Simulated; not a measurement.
Entries from a set of simulations; values are calculated unless marked as measured.

SmTl2Ge2: relaxing a made-up structure. It takes space group I4/mmm (No. 139, tetragonal). Conventional cell: a = 4.436 Å, b = 4.436 Å, c = 13.122 Å, α = 90.00°, β = 90.00°, γ = 90.00°. Nearest to Tl lie 4 Ge at 3.04 Å and 4 Tl at 3.14 Å. Sm has 8 Ge at 3.36 Å nearest. Nearest to Ge lie 1 Ge at 2.40 Å and 4 Tl at 3.04 Å and 4 Sm at 3.36 Å. Farther neighbours are not listed. The calculation used DFT, PBEsol, plane-wave PAW, default files, scalar-relativistic, ferromagnetic start, cell and ions relaxed at zero pressure (and 1 further level or step), with cutoff 420 eV, 8×8×8 k-mesh, Fermi-Dirac occupations, smearing width 0.05 eV, collinear spin, starting moments 0 0 5 0 0 μB in one of its runs. The space group, relaxed is I4/mmm. The conventional cell is a = 4.436, b = 4.436, c = 13.122 Å; α = 90.0°, β = 90.0°, γ = 90.0° and the volume per atom is 25.82 Å³ (guess 23.22). The total moment is 5.92 μB in the cell of 5 atoms. It took 2 runs, 5.3 min in all on 4 threads of Intel Xeon Platinum 8259CL at 2.50GHz (Skylake/Cascade Lake), shared host (the runs of this entry). SmTl2Ge2 relaxes to I4/mmm with a = 4.436, b = 4.436 and c = 13.122 Å. The guessed volume was 10 % too small. In doubt: a part-filled 4f shell, where there is one, can sit in one of many states, so energies may not be the lowest and differences between runs may mislead; derivatives with an open 4f shell can jump between states, which bears on forces and vibrations. The run is spin-polarised, with a total moment of 5.92 μB a cell (absolute 5.98). The program's warnings: given moment on shells. The f shell may be open and has no Hubbard U, so its place in energy and the volume are uncertain. Bands cross the Fermi level, so it is a metal or semimetal at this level. Spin-orbit coupling is left out, which can matter for elements this heavy.

[Hosts, paths, dates, database ids (printed as entryN), source tags and the programs' standing remarks are cut or masked in the printed files.]
